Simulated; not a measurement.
# Racah parameters and Slater integrals of the screened Ru d shell in cubic CsRuCl₃: a test of spherical symmetry

## Problem

A many-body model of a transition-metal compound needs the interactions among five d orbitals. Many programs accept only three parameters and build all the matrix elements from them as if the ion were a free, spherical atom. In a crystal the ion has neighbours, and the interaction is screened by the other electrons.

The test case is a model cell of CsRuCl₃ in the ideal cubic perovskite structure (space group Pm-3m), relaxed without spin polarisation. It isn't necessarily a known phase. The interactions were computed by constrained RPA for a model containing only the Ru d orbitals: screening by transitions within the d bands is left out, since the model itself has to supply it.

| quantity | symbol | value | unit | origin |
| --- | --- | --- | --- | --- |
| exchange element between x²−y² and xy | $J_{x^2-y^2,xy}$ | 0.219 | eV | computed [1] |
| exchange element between z² and xy | $J_{z^2,xy}$ | 0.352 | eV | computed [1] |
| direct element within one t₂g orbital | $U_{xy,xy}$ | 3.590 | eV | computed [1] |
| bare direct element within a t₂g orbital, a measure of its compactness | $V_{xy,xy}$ | 12.75 | eV | computed [1] |
| the same within an e_g orbital | $V_{z^2,z^2}$ | 11.79 | eV | computed [1] |

[1] Computed: unnamed code, constrained RPA on PBE, plane waves, PAW.

1. Derive the direct and exchange elements of a spherical d shell in terms of three Slater integrals, and then of Racah's $A$, $B$, $C$.
2. Find these parameters from the two exchange elements and the screened direct element. Could the resulting Slater integrals belong to a bare Coulomb repulsion?
3. Predict the elements within the t₂g and e_g sets that were not used, and the averaged Hund coupling.
4. Compare with the constrained-RPA elements. Where does the spherical atom fail, and why?

## Solution

### From the Coulomb law to three integrals

The starting point is the expansion

$$\frac{1}{r_{12}}=\sum_k\frac{r_<^k}{r_>^{k+1}}P_k(\cos\gamma),$$

where $\gamma$ is the angle between the two position vectors. The first approximation is that all five orbitals share one radial function $R(r)$. The radial part of every element is then one of the integrals

$$F^k=\frac{e^2}{4\pi\varepsilon_0}\iint\frac{r_<^k}{r_>^{k+1}}R^2(r_1)R^2(r_2)\,r_1^2r_2^2\,dr_1dr_2 .$$

The second approximation concerns screening. The same angular algebra holds for a screened interaction if it is unchanged when both electrons are rotated together about the nucleus; $F^k$ then contains the screened radial kernel. A cubic crystal guarantees this only for the rotations of the cube.

On the unit sphere the real orbitals are $\sqrt{15/4\pi}\,p_m$, with

$$p_{xy}=xy,\quad p_{x^2-y^2}=\tfrac12(x^2-y^2),\quad p_{z^2}=\frac{3z^2-r^2}{2\sqrt3},$$

and $xz$, $yz$ likewise. An exchange element is the interaction of the product $q=p_mp_{m'}$ with itself; for $U_{m,m}$, $q=p_m^2$. Each $q$ is a quartic polynomial and splits into harmonic parts, $q=h_4+r^2h_2+r^4h_0$, so only $k=0,2,4$ survive. Averaging $P_k$ against a harmonic of degree $k$ returns that harmonic divided by $2k+1$. The coefficient of $F^k$ is therefore

$$c_k=\frac{225}{2k+1}\langle h_k^2\rangle ,$$

with $\langle\;\rangle$ the average over the sphere. Two tools suffice:

$$\langle x^{2a}y^{2b}z^{2c}\rangle=\frac{(2a-1)!!\,(2b-1)!!\,(2c-1)!!}{(2a+2b+2c+1)!!},\qquad \nabla^2q=14h_2+20r^2h_0 .$$

**Pair x²−y², xy.** The product $q=\tfrac12xy(x^2-y^2)$ is already harmonic, and $\langle q^2\rangle=1/315$. Hence

$$J_{x^2-y^2,xy}=\tfrac{35}{441}F^4 .$$

**Pair z², xy.** Here $\nabla^2q=-8xy/(2\sqrt3)$, so $h_2=-2xy/(7\sqrt3)$ and $\langle h_2^2\rangle=4/2205$. With $\langle q^2\rangle=1/315$, the remainder is $\langle h_4^2\rangle=3/2205$, and

$$J_{z^2,xy}=\tfrac{4}{49}F^2+\tfrac{15}{441}F^4 .$$

**Pair xy, xz.** From $q=x^2yz$ follow $h_2=yz/7$, $\langle h_2^2\rangle=3/2205$ and $\langle h_4^2\rangle=4/2205$:

$$J_{xy,xz}=\tfrac{3}{49}F^2+\tfrac{20}{441}F^4 .$$

**One orbital with itself.** For $q=x^2y^2$, $h_0=1/15$ and $h_2=-(3z^2-r^2)/21$. The averages are $\langle h_0^2\rangle=1/225$, $\langle h_2^2\rangle=4/2205$ and, since $\langle q^2\rangle=1/105$, $\langle h_4^2\rangle=36/11025$:

$$U_{xy,xy}=F^0+\tfrac{4}{49}F^2+\tfrac{36}{441}F^4 .$$

### Racah's form and the remaining elements

With $A=F^0-F^4/9$, $B=F^2/49-5F^4/441$ and $C=35F^4/441$, these results become

$$J_{x^2-y^2,xy}=C,\quad J_{z^2,xy}=4B+C,\quad J_{xy,xz}=3B+C,\quad U_{xy,xy}=A+4B+3C .$$

A rotation by 45° about $z$ turns $xy$ into $x^2-y^2$ and leaves $z^2$ alone, so $J_{z^2,x^2-y^2}=4B+C$ too. This rotation is a symmetry of the atom but not of the cube.

Any real d function is a quadratic form with a traceless symmetric matrix $M$. Its self-interaction is a quartic rotational invariant of $M$, and the only one is $(\mathrm{tr}\,M^2)^2$, which normalisation fixes. Thus $U_{m,m}$ is the same for every orbital and for every normalised real mixture $\cos\theta\,\phi_m+\sin\theta\,\phi_{m'}$. Expanding the latter gives

$$U_{m,m}(\cos^4\theta+\sin^4\theta)+(2U_{m,m'}+4J_{m,m'})\cos^2\theta\sin^2\theta=U_{m,m},$$

and hence $U_{m,m'}=U_{m,m}-2J_{m,m'}$.

For the pairs with $xz$, write $z^2$ as a mixture of the e_g orbitals $y^2$ and $z^2-x^2$, with weights ¼ and ¾. The cross term vanishes under exchange of $x$ and $z$, so

$$J_{z^2,xz}=\tfrac14(4B+C)+\tfrac34C=B+C,$$

and with the weights interchanged $J_{x^2-y^2,xz}=3B+C$. This step uses only cubic symmetry. The e_g–t₂g exchange elements therefore hold two independent numbers, both already used as input, and cannot test sphericity.

### The parameters

$$C=J_{x^2-y^2,xy}=0.219\ \text{eV}$$

$$B=\frac{J_{z^2,xy}-J_{x^2-y^2,xy}}{4}=\frac{0.352-0.219}{4}=0.0332\ \text{eV}$$

$$A=U_{xy,xy}-4B-3C=3.590-4\times0.0332-3\times0.219=2.800\ \text{eV}$$

Inverting Racah's definitions gives the Slater integrals:

$$F^4=\frac{441\,C}{35}=\frac{441\times0.219}{35}=2.76\ \text{eV}$$

$$F^2=49B+7C=49\times0.0332+7\times0.219=3.16\ \text{eV}$$

$$F^0=A+\frac{F^4}{9}=2.800+\frac{2.76}{9}=3.11\ \text{eV}$$

$$\frac{F^4}{F^2}=\frac{2.76}{3.16}=0.873$$

For a bare repulsion, raising $k$ by two multiplies the integrand by $(r_</r_>)^2<1$, which requires $F^0>F^2>F^4$. Here $F^0$ lies below $F^2$. No radial function can produce this with the bare Coulomb law: screening has cut the monopole part far more than the higher multipoles.

### Predictions

$$J_{xy,xz}=3B+C=3\times0.0332+0.219=0.319\ \text{eV}$$

$$J_{z^2,x^2-y^2}=4B+C=4\times0.0332+0.219=0.352\ \text{eV}$$

$$U'_{xy,xz}=U_{xy,xy}-2J_{xy,xz}=3.590-2\times0.319=2.952\ \text{eV}$$

$$U_{z^2,z^2}=A+4B+3C=2.800+4\times0.0332+3\times0.219=3.590\ \text{eV}$$

The second and fourth values repeat inputs, as the atom demands; their content is that e_g and t₂g orbitals should be equivalent.

Summing the exchange elements over the ten pairs gives $25B+10C$. The Slater-averaged coupling is 7/5 of their mean:

$$J_S=\tfrac72B+\tfrac75C=\frac{F^2+F^4}{14}=\frac{3.16+2.76}{14}=0.423\ \text{eV}$$

It is not Kanamori's $J$ of the t₂g shell, which is $3B+C$, and the two must not be interchanged.

| quantity | this estimate | held against | unit | estimate less reference |
| --- | --- | --- | --- | --- |
| exchange between t₂g orbitals | 0.319 | 0.344 (a) | eV | −0.025 (−7.3 %) |
| exchange between e_g orbitals | 0.352 | 0.361 (a) | eV | −0.0090 (−2.5 %) |
| direct element between t₂g orbitals | 2.952 | 2.871 (a) | eV | +0.081 (+2.8 %) |
| direct element within an e_g orbital | 3.590 | 3.274 (a) | eV | +0.32 (+9.7 %) |

(a) Full calculation, as in [1].

### What the misses say about the Ru shell

The references come from the same constrained-RPA calculation as the inputs, so the comparison tests the spherical form and not the accuracy of constrained RPA.

The largest miss in the table is the direct element within an e_g orbital, predicted 0.32 eV too high. That is nearly as large as the t₂g exchange itself. It carries over to the direct element between the two e_g orbitals: $U_{m,m}-2J_{m,m'}$ with the atomic parameters gives about 2.9 eV, the full calculation about 2.6 eV, a miss of roughly 13 per cent. The bare elements show where it begins: the e_g value is 0.925 of the t₂g value before any screening, against 0.912 after it. The single radial function has therefore already failed. The e_g orbitals point at the chlorine neighbours and mix with them more strongly, and in a d-only model this mixing appears as tails on the anions. That most of the screened difference has the same origin is argued from the similar ratios, not shown separately.

The t₂g exchange is predicted 0.025 eV too low. The sign fits the same picture, because $B$ and $C$ came from pairs that each contain one of the more extended e_g orbitals. This error enters $U'$ twice and accounts for about 0.05 eV of its 0.081 eV excess. The remaining 0.03 eV or so is a failure of $U'=U-2J$ within the t₂g shell.

The e_g exchange goes against simple spreading, which would put it below the mixed element $J_{z^2,xy}$; it lies 0.009 eV above. A possible reason, conjectured here, is that both e_g orbitals carry σ tails on the same chlorine atoms, so that their product has net charge there and gains exchange energy.

The Slater integrals inherit this ambiguity. Had $B$ been taken from the t₂g exchange, it would be about 0.042 eV, $F^2$ would rise by some 0.4 eV, and $F^4/F^2$ would fall to about 0.8. The average $J_S$ is sturdier: using the computed exchange elements throughout would raise it by only about 0.01 eV.

The Ru d shell in this cell thus obeys the atomic relations only roughly: the four elements in the table agree to within ten per cent, the repulsion between the two e_g orbitals does not. Exchange is better described than the difference between e_g and t₂g repulsion. A five-orbital model should keep the separate cubic elements. For the static on-site interaction in its t₂g block, Kanamori's form with the directly computed $U$, $U'$ and $J$ is exact by cubic symmetry, provided the three are kept independent. These values belong to the non-magnetic parent state and to this choice of orbitals and energy window; a model with explicit chlorine orbitals would need its own.

Measured cost of this study's runs, whether or not they are used above (PBE, CsRuCl3, 5 atoms, cutoff 420 eV), all on 4 threads of Intel Xeon Platinum 8259CL at 2.50GHz (Skylake/Cascade Lake), shared host:

| run | k-mesh | screening k-mesh | wall time |
| --- | --- | --- | --- |
| cell relaxation | 4×4×4 | – | 9.8 s |
| SCF and constrained RPA | 6×6×6 | 4×4×4 | 3.3 min |
